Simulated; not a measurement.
**Quasiparticle gap of PtS2 (1T monolayer)**

How far does one-shot GW move the PBEsol gap of PtS2 (1T monolayer)?

Program: an electronic-structure code. Level of theory: PBEsol, then G0W0 on it, plane waves, PAW. Results are calculated unless marked as measured.

## (1) Set-up

The cell holds 3 atoms: 1 Pt and 2 S. Cell: a = 3.621 Å, b = 3.621 Å, c = 33.100 Å, α = 90.0°, β = 90.0°, γ = 120.0°. Vacuum lies along c.

The start is a generated structure, not a measured one. Spin-orbit coupling is left out unless a step names it. The Coulomb interaction is cut off across the vacuum.

The logs state that the PAW files were generated under PBE.

## (2) Relaxing the structure

The structure is relaxed first.

This step: DFT, PBEsol, plane waves, PAW; PAW set soft_1.

File input.yaml:

```yaml
crystal:
  lattice:
    - [3.6207302, 0.0, 0.0]
    - [-1.8103651, 3.1356443334, 0.0]
    - [0.0, 0.0, 33.1]
  atoms:
    - { symbol: Pt, position: [0.0, 0.0, 0.5] }
    - { symbol: S, position: [0.3333333333, 0.6666666667, 0.5444483495] }
    - { symbol: S, position: [0.6666666667, 0.3333333333, 0.4555516505] }
  periodic: [true, true, false]
kpoints:
  mp_grid: { grid: [6, 6, 1] }
hamiltonian:
  xc: pbesol
  pseudopotentials: { kind: paw, paw: { folder: soft_1 }, xc_functional: pbe }
scf:
  occupations: { method: fermi_dirac, width: 0.02 }
relax:
  f_tol: 0.01
  max_steps: 100
  cell: {}
output:
  write_density: true
  write_potential: true
  elf: true
  volumetric_format: npy
```

On the command line:

```
> dft run input.yaml --threads 8 --pin off --max-ram 17510MiB --backend cpu --events-out ev --progress --plain --runs-dir out
```

Numbers of over 12 decimals in the logs are rounded to 6 here.

The program printed:

```text
Engine: dft, x86_64-unknown-linux-gnu
Pseudopotentials: kind: paw
Pseudopotential: Pt, paw, valence charge 18, recommended cutoff 420 eV (normal), soft_1/Pt.paw
Pseudopotential: S, paw, valence charge 6, recommended cutoff 420 eV (normal), soft_1/S.paw
Functional definition: PBEsol
  exchange = pbesol_x
  correlation = pbesol_c
Crystal: 3 atoms, lattice volume = 375.795 Å³
Basis set: ecut = 420 eV, 7251 PW (Γ), exchange–correlation on 50×50×450 points (8 copies of the dense FFT grid, shifted against one another)
Bands: 19, of which v1, the nominal top of the filled ones, is band 15 counted from 1 (14 counted from 0)
Symmetry: 12 space group operations
Space group: P-3m1 (ITA 164), of the structure as read, at distance tolerance 7.2e-5 Å
k-points: 7 of 36
Non-local potential: Pt, projectors of the file, l = 0: 3, l = 1: 2, l = 2: 2, l = 3: 1
Non-local potential: S, projectors of the file, l = 0: 2, l = 1: 2, l = 2: 1
PAW form: soft (Blöchl's): semilocal exchange-correlation on the pseudo side does not see the compensation charge
PAW frozen core: Pt, regenerated for the run's functional, and the local potential with it (the file was generated under x = pbe(κ = 0.804, μ = 0.219515), c = pbe(β = 0.066725))
PAW frozen core: S, regenerated for the run's functional, and the local potential with it (the file was generated under x = pbe(κ = 0.804, μ = 0.219515), c = pbe(β = 0.066725))
PAW one-centre angular grid: Pt, 590 points (default); XC on 64 Gauss nodes
PAW one-centre angular grid: S, 110 points (default); XC on 64 Gauss nodes
Initial density: superposition of atomic densities (neutral atoms: chi_scale 0, normalization atom)
Initial wavefunctions: pseudopotential atomic-orbital guess
Functional: x = pbesol(κ = 0.804, μ = 0.123457), c = pbesol(β = 0.046)
SCF iter   1: F=—  HF=-14156.658492 eV  |F-HF|=—  |Δ(HF+E_count)|=         —  Δρ=3.96e-2  dr2=7.48e0  ethr=3.10e-3  ⟨swp⟩=16.9  Hψ=1273  notcnv=0
preconditioner: auto → Resta (q_TF=auto, 1.790 Å⁻¹)  ε∞=2.2  [insulator: Δε(μ)=1.557 eV  Ē_g=8.103 eV  σ=0.020 eV  W_gap=1.00  n_scr=18 (ndim 8)  ℏωp=9.0 eV  f_vac=0.792  D(μ)=0.00/eV (n_scr^D=0)  ε∞_Penn≈2.2  vacuum switching on, ρ_ref=4.8e-3 e/Å³]
SCF iter   2: F=—  HF=-14156.768599 eV  |F-HF|=—  |Δ(HF+E_count)|=   1.10e-1  Δρ=3.12e-2  dr2=8.10e0  ethr=3.10e-3  ⟨swp⟩=5.4  Hψ=496  notcnv=0
SCF iter   3: F=—  HF=-14155.391795 eV  |F-HF|=—  |Δ(HF+E_count)|=    1.38e0  Δρ=8.91e-3  dr2=1.16e-1  ethr=3.10e-3  ⟨swp⟩=4.6  Hψ=423  notcnv=0
SCF iter   4: F=—  HF=-14155.369298 eV  |F-HF|=—  |Δ(HF+E_count)|=   2.25e-2  Δρ=1.65e-3  dr2=2.23e-2  ethr=3.85e-4  ⟨swp⟩=4.6  Hψ=374  notcnv=0
SCF iter   5: F=—  HF=-14155.365518 eV  |F-HF|=—  |Δ(HF+E_count)|=   3.78e-3  Δρ=2.12e-4  dr2=1.91e-4  ethr=7.43e-5  ⟨swp⟩=3.3  Hψ=282  notcnv=0
SCF iter   6: F=—  HF=-14155.365593 eV  |F-HF|=—  |Δ(HF+E_count)|=   7.50e-5  Δρ=7.77e-5  dr2=1.92e-5  ethr=6.36e-7  ⟨swp⟩=3.4  Hψ=327  notcnv=0
SCF iter   7: F=—  HF=-14155.365589 eV  |F-HF|=—  |Δ(HF+E_count)|=   3.41e-6  Δρ=2.96e-5  dr2=7.15e-6  ethr=6.40e-8  ⟨swp⟩=3.1  Hψ=257  notcnv=0
SCF iter   8: F=—  HF=-14155.365589 eV  |F-HF|=—  |Δ(HF+E_count)|=   7.34e-7  Δρ=5.35e-6  dr2=2.05e-7  ethr=2.38e-8  ⟨swp⟩=2.1  Hψ=211  notcnv=0
SCF iter   9: F=-14155.365589 eV  HF=-14155.365589 eV  |F-HF|=1.53e-8  |Δ(HF+E_count)|=   1.05e-8  Δρ=1.29e-6  dr2=1.98e-8  ethr=3.33e-10  ⟨swp⟩=15.1  Hψ=1293  notcnv=0
SCF 1 converged in 9 iterations: F = -14155.365589 eV  dr2 = 1.98e-8
  greatest PAW one-centre occupation: 1.000 electrons in one spin orbital (limit 2), on the Pt atom at site 0 (counted from 0), in its partial waves of l = 0
relax step   1: F+E_penalty+E_count = -14155.36558855 eV  Δ(F+E_penalty+E_count) = +0.000e0 eV  max|allowed force component| = 2.909e0 eV/Å  Δτ_max = 0.0000 Å  P = -9.483 N/m  Ω = 375.795 Å³  fix = [c, alpha, beta]  reactions: c -0.000 N/m  (9 SCF iters, dr2 threshold 1.00e-7 eV, accepted)
[...]
relax step   2: F+E_penalty+E_count = -14156.26706255 eV  Δ(F+E_penalty+E_count) = -9.015e-1 eV  max|allowed force component| = 1.064e0 eV/Å  Δτ_max = 0.1980 Å  P = -4.671 N/m  Ω = 369.882 Å³  energy of the carried Pulay correction = +1.747e-4 eV  fix = [c, alpha, beta]  reactions: c -0.000 N/m  (7 SCF iters, dr2 threshold 3.00e-7 eV, accepted)
[...]
relax step   3: F+E_penalty+E_count = -14156.35771741 eV  Δ(F+E_penalty+E_count) = -9.065e-2 eV  max|allowed force component| = 5.927e-1 eV/Å  Δτ_max = 0.0935 Å  P = +2.288 N/m  Ω = 356.061 Å³  energy of the carried Pulay correction = +5.942e-4 eV  fix = [c, alpha, beta]  reactions: c +0.000 N/m  (7 SCF iters, dr2 threshold 3.00e-7 eV, accepted)
[...]
relax step   4: F+E_penalty+E_count = -14156.38334532 eV  Δ(F+E_penalty+E_count) = -2.563e-2 eV  max|allowed force component| = 5.342e-2 eV/Å  Δτ_max = 0.0362 Å  P = -0.363 N/m  Ω = 359.814 Å³  energy of the carried Pulay correction = +4.787e-4 eV  fix = [c, alpha, beta]  reactions: c -0.000 N/m  (6 SCF iters, dr2 threshold 3.00e-7 eV, accepted)
[...]
relax step   5: F+E_penalty+E_count = -14156.38382198 eV  Δ(F+E_penalty+E_count) = -4.767e-4 eV  max|allowed force component| = 5.909e-4 eV/Å  Δτ_max = 0.0011 Å  P = -0.044 N/m  Ω = 358.817 Å³  energy of the carried Pulay correction = +5.093e-4 eV  fix = [c, alpha, beta]  reactions: c -0.000 N/m  (4 SCF iters, dr2 threshold 1.97e-7 eV, accepted)
[...]
relax step   6: F+E_penalty+E_count = -14156.38309377 eV  Δ(F+E_penalty+E_count) = +7.282e-4 eV  max|allowed force component| = 1.832e-4 eV/Å  Δτ_max = 0.0000 Å  P = -0.037 N/m  Ω = 358.817 Å³  fix = [c, alpha, beta]  reactions: c -0.000 N/m  stress off target by 3.74e-2 N/m on what of the cell is left free  SCF on the basis re-selected at this cell (its energy is not comparable with the rows above)  (7 SCF iters)
basis re-selected at this cell: Δ(F+E_penalty+E_count) = +7.282e-4 eV, ΔP = +0.007 N/m vs the last step (what re-selecting the basis moved, of the pressure what is left beyond the Pulay correction that the steps carried, after the strain that the cell walked since its last selection, with what the two solves' SCF thresholds leave and, on support functions, any second-order correction that the steps lacked; it is no measure of the basis error at this ecutwfc). The dense FFT grid was sized anew with the basis: this SCF ran on 24×24×225 points, the steps before it on 25×25×225, so part of this shift can come from that change (see relax.cell in the input reference). [rest of the remark cut]
SCF converged after 7 iterations
Free energy (F): -14156.383094 eV
Harris-Foulkes:  -14156.383094 eV  (|F-HF|=7.28e-12)
Internal energy: -14156.383094 eV  (E = F + TS)
E sigma→0 (E₀):  -14156.383094 eV
Fermi energy:    -5.319939 eV
--- Per-component energies (eV) ---
  E_band       = -811.124837
  E_kinetic    = 805.932818
  E_local      = -56629.718011  (includes V_loc(G=0)·N_el)
  E_nonlocal   = 275.609960
  E_hartree    = 27755.738047
  E_xc         = -406.389658
  E_vxc        = -435.196636  (∫ρ·V_xc dr)
  E_paw        = -10530.038517  (= ΣΔE_a)
  E_vpaw       = -339.230180  (= ΣTr[D̂ρ^β])
  E_aug_tail   = 0.001110  (compensation charges beyond the density's cutoff)
  E_ewald      = 24572.070228
  E_core_change = 0.410930  (= ΣΔE_core)
  E_smearing   = -0.000000  (= −TS)
  E_closure    = -0.000000  (closes the sum)
  Σ components = -14156.383094   (vs F -14156.383094, Δ=0.00e0)
--- Forces (eV/Å), atoms counted from 1 ---
  atom   1  Pt     0.00000000     0.00000000     0.00000000
  atom   2  S     -0.00000000    -0.00000000    -0.00018319
  atom   3  S      0.00000000     0.00000000     0.00018319
  max |Σ_I F_I| component: 2.71e-20 eV/Å
--- 2D stress c σ (N/m, compression-positive) ---
       -0.037365      -0.000000      -0.000000
       -0.000000      -0.037365       0.000000
       -0.000000       0.000000      -0.000000
  P = ½ c Tr σ = -0.0374 N/m
--- Band table (eV; the first three rows and the last of 7) ---
  k-point 0: bands = [... 11 lower, -7.1468, -7.0706, -6.6449, -6.6449, -3.0376, -3.0376, -0.8506, -0.6590]
  k-point 1: bands = [... 11 lower, -8.1296, -6.6303, -6.5821, -6.3822, -4.2901, -3.4029, -0.1541, 0.0061]
  k-point 2: bands = [... 11 lower, -8.5497, -7.5571, -7.2630, -6.7988, -4.1616, -3.4385, -0.6922, 1.0322]
  k-point 6: bands = [... 11 lower, -8.9540, -8.7064, -7.0980, -7.0980, -4.1763, -4.1763, 0.6042, 2.6435]
--- Relaxed structure (5 steps of the walk, 5 accepted, 1 SCFs on fresh bases) ---
  F+E_penalty+E_count = -14156.38309377 eV   max|allowed force component| = 1.832e-4 eV/Å   (the final SCF, on the basis selected at the relaxed cell)
  cell:  # Å, volume = 358.8166 Å³
    - [3.537993, 0.0, 0]
    - [-1.768996, 3.063992, 0]
    - [0, 0, 33.1]
  atoms:
    - { symbol: Pt, position: [0, 0, 0.5] }
    - { symbol: S, position: [0.333333, 0.666667, 0.536703] }
    - { symbol: S, position: [0.666667, 0.333333, 0.463297] }
```

Wall time 3.5 s (8 threads of INTEL XEON PLATINUM 8581C at 2.10GHz (Emerald Rapids), shared host); peak memory 0.69 GiB.

Relaxation path:

```csv
step,energy less that of the first step (eV),largest force component (eV/Å),volume (Å³)
1,0.0000,2.9087,375.79
2,-0.9015,1.0643,369.88
3,-0.9921,0.5927,356.06
4,-1.0178,0.0534,359.81
5,-1.0182,0.0006,358.82
6*,-1.0175,0.0002,358.82
```

Relaxation steps marked * repeat the geometry before them on a plane-wave basis chosen anew for their cell, so energy and pressure can jump there.

The run keeps the 12 symmetry operations that it works with, so distortions that break them were not tested.

```csv
cell as run,before,after,change
a (Å),3.621,3.538,-2.3 %
b (Å),3.621,3.538,-2.3 %
```

The atoms that moved most (Å, along periodic axes as changes of fractional coordinates times the final cell, across vacuum about the mean position):

```csv
atom,dx,dy,dz,length
S3,0.000,0.000,0.256,0.256
S2,0.000,0.000,-0.256,0.256
```

Final coordinates:

```xyz
3
Lattice="3.5380 0.0000 0.0000 -1.7690 3.0640 0.0000 0.0000 0.0000 33.1000" Properties=species:S:1:pos:R:3
Pt    0.0000    0.0000   16.5500
S     0.0000    2.0427   17.7649
S     1.7690    1.0213   15.3351
```

## (3) Bands along the symmetry lines

Levels along a band path and on the mesh show where this functional puts the band edges.

The cell differs from the one that the last finished run ended in (c 33.100 → 28.100 Å).

File input.yaml:

```yaml
crystal:
  lattice:
    - [3.5379929514, 0.0, 0.0]
    - [-1.7689964757, 3.0639917743, 0.0]
    - [0.0, 0.0, 28.1]
  atoms:
    - { symbol: Pt, position: [0.0, 0.0, 0.5] }
    - { symbol: S, position: [0.3333333333, 0.6666666667, 0.5432342629] }
    - { symbol: S, position: [0.6666666667, 0.3333333333, 0.4567657371] }
  periodic: [true, true, false]
kpoints:
  mp_grid: { grid: [6, 6, 1] }
  band_path:
    path:
      - [0, 0, 0]
      - [0.5, 0, 0]
      - [0.3333333333333, 0.3333333333333, 0]
      - [0, 0, 0]
    npoints: 10
hamiltonian:
  xc: pbesol
  pseudopotentials: { kind: paw, paw: { folder: soft_1 }, xc_functional: pbe }
scf:
  occupations: { method: fermi_dirac, width: 0.02 }
  n_extra_bands: 5
output:
  eigenvalues: true
  forces: true
  stress: true
  write_density: true
  write_potential: true
  elf: true
  volumetric_format: npy
```

The program printed:

```text
[...]
Crystal: 3 atoms, lattice volume = 304.615 Å³
Basis set: ecut = 420 eV, 5919 PW (Γ), exchange–correlation on 48×48×384 points (8 copies of the dense FFT grid, shifted against one another)
Bands: 20, of which v1, the nominal top of the filled ones, is band 15 counted from 1 (14 counted from 0)
Symmetry: 12 space group operations
[...]
k-points: 7 of 36
[...]
SCF iter   1: F=—  HF=-14157.734251 eV  |F-HF|=—  |Δ(HF+E_count)|=         —  Δρ=4.31e-2  dr2=6.69e0  ethr=3.10e-3  ⟨swp⟩=17.0  Hψ=1465  notcnv=0
[...]
SCF iter   8: F=-14156.383098 eV  HF=-14156.383098 eV  |F-HF|=1.64e-8  |Δ(HF+E_count)|=   2.12e-7  Δρ=4.14e-6  dr2=4.61e-8  ethr=3.33e-10  ⟨swp⟩=29.7  Hψ=1830  notcnv=0
SCF 1 converged in 8 iterations: F = -14156.383098 eV  dr2 = 4.61e-8
[...]
NSCF: frozen V_eff on 31 k-points
WARN: The output density's exchange-correlation potential varies sharply where the density is thin. Do not read a vacuum level from v_tot or v_xc, or from such a field of the output density. On a cell that repeats whose density bears no net charge and no dipole along the vacuum's axis use v_es (v_loc + v_h of the components); under efield.dipole_correction with no amplitude use v_es + v_field, which holds any externa [...]
SCF converged after 8 iterations
Free energy (F): -14156.383098 eV
[...]
Internal energy: -14156.383098 eV  (E = F + TS)
E sigma→0 (E₀):  -14156.383098 eV
Fermi energy:    -5.320123 eV
[...]
--- Forces (eV/Å), atoms counted from 1 ---
  atom   1  Pt     0.00000000     0.00000000     0.00000000
  atom   2  S     -0.00000000     0.00000000    -0.00018453
  atom   3  S      0.00000000    -0.00000000     0.00018453
  max |Σ_I F_I| component: 2.71e-20 eV/Å
--- 2D stress c σ (N/m, compression-positive) ---
       -0.037237      -0.000000      -0.000000
       -0.000000      -0.037237      -0.000000
        0.000000       0.000000       0.000000
  P = ½ c Tr σ = -0.0372 N/m
--- Band table (eV; the first three rows and the last of 7) ---
  k-point 0: bands = [... 11 lower, -7.1470, -7.0708, -6.6450, -6.6450, -3.0377, -3.0377, -0.8503 (-0.8507°), -0.6586, ... 1 higher]
  k-point 1: bands = [... 11 lower, -8.1298, -6.6304, -6.5823, -6.3824, -4.2903, -3.4031, -0.1527 (-0.1544°), 0.0095, ... 1 higher]
  k-point 2: bands = [... 11 lower, -8.5499, -7.5573, -7.2632, -6.7990, -4.1618, -3.4387, -0.6923, 1.0324, ... 1 higher]
  k-point 6: bands = [... 11 lower, -8.9543, -8.7066, -7.0982, -7.0982, -4.1765, -4.1765, 0.6040, 2.6434, ... 1 higher]
  ° read free of the cell's end (the report's vacuum.weakly_bound_levels)
```

The job ended after 1.3 s (8 threads; peak memory 0.63 GiB).

In the SCF lines HF is the Harris–Foulkes energy and dr2 the Hartree energy of the density residual, in eV; the loop may stop once dr2 is under the threshold and the program's other checks hold. Hψ counts applications of the Hamiltonian.

This step gave:

| Property | Result |
| --- | --- |
| filled bands | 15 |
| gap | 1.781 eV |
| valence top at | k = (0.167, 0.167, 0.000) |
| conduction bottom at | k = (0.250, 0.000, 0.000) |
| least direct gap | 1.935 eV |
| cell height | 28.1 Å |
| thickness between outer atoms | 2.430 Å |
| ionisation potential (top face) | 6.351 eV |
| electron affinity (top face) | 4.570 eV |

Over mesh and path the gap is 1.781 eV, from k = (0.167, 0.167, 0.000) to k = (0.250, 0.000, 0.000). The least direct gap found is 1.935 eV, at k = (0.200, 0.000, 0.000). On the 6×6×1 mesh alone the same run gives 2.061 eV, so that mesh misses an edge of PBEsol: 2.061 − 1.781 = +0.280 eV. The program's warnings for this run: xc potential rough in thin density.

The electronic bands at the labelled points (eV, zero at the top of the highest nominally filled band):

```csv
point,band 12,band 13,band 14,band 15,band 16,band 17,band 18,band 19
Γ,-0.80,-0.72,-0.29,-0.29,3.31,3.31,5.50,5.69
halfway,-2.10,-0.44,-0.43,-0.15,1.78,2.84,6.16,6.85
M,-2.22,-2.12,-1.75,-1.44,2.90,3.08,5.51,6.62
halfway,-2.37,-2.32,-1.15,-0.80,2.33,2.68,6.26,7.77
K,-2.60,-2.36,-0.75,-0.75,2.17,2.17,6.96,8.99
halfway,-2.16,-0.84,-0.51,0.00,2.10,2.20,6.94,7.04
Γ,-0.80,-0.72,-0.29,-0.29,3.31,3.31,5.50,5.69
```

Electrostatic potential energy in the ca plane at fractional y = 0.000, with atoms of Pt within 0.2 Å of it. With pseudopotentials it is smooth inside the atoms' cores, unlike the true potential.

Values in eV, 5 rows by 16 columns, each cell a mean:
```
  0   0   0   0   0   0  -1  -7 -46 -31  -2   0   0   0   0   0
  0   0   0   0   0   0  -1  -6 -12  -9  -4   0   0   0   0   0
  0   0   0   0   0   0  -2  -8  -5  -7  -6  -1   0   0   0   0
  0   0   0   0   0   0  -1  -5 -21 -13  -3   0   0   0   0   0
  0   0   0   0   0   0  -1  -8 -50 -36  -2   0   0   0   0   0
```
Columns run along c (16.0 Å, from fractional 0.19 to 0.76 of the cell; values clipped at the 3rd and 97th percentile), rows up along a (3.5 Å). Atoms in or near the plane, at fractional coordinates: Pt at (0.50, 0.00).

ELF in the ca plane at fractional y = 0.000, with atoms of Pt within 0.2 Å of it. It is the smooth field of the valence electrons, not physical close to the nuclei.

Ten even steps from '0' (0.00) to '9' (0.69), each cell a mean:
```
00000000000000000001357887642000000000000000
00000000000000000012344675443110000000000000
00000000000000001356764444576542000000000000
00000000000000014689986324799975200000000000
00000000000000024799986324799986310000000000
00000000000000012578885334788763100000000000
00000000000000000134544554454321000000000000
00000000000000000001346786532100000000000000
00000000000000000001368888742000000000000000
```
Columns run along c (16.0 Å, from fractional 0.19 to 0.76 of the cell), rows up along a (3.5 Å). Atoms in or near the plane, at fractional coordinates: Pt at (0.50, 0.00).

(Continued in part 2 of 2.)

[Paths, hosts, dates, memory and timing lines, banners, echoed tables and standing remarks are left out of the program output.]

[Logs are printed without paths, hosts, clocks, repeated set-up lines and the standing remarks that a program may print on its own settings, such as how far it seeks lower states.]

[Runs of the session that timed out or met a known fault of the program may be left out.]

[Cells called generated may have been cut or substituted from an entry of the Crystallography Open Database or the Materials Project.]

[Hosts, paths, dates, database ids (printed as entryN), source tags and the programs' standing remarks are cut or masked in the printed files.]
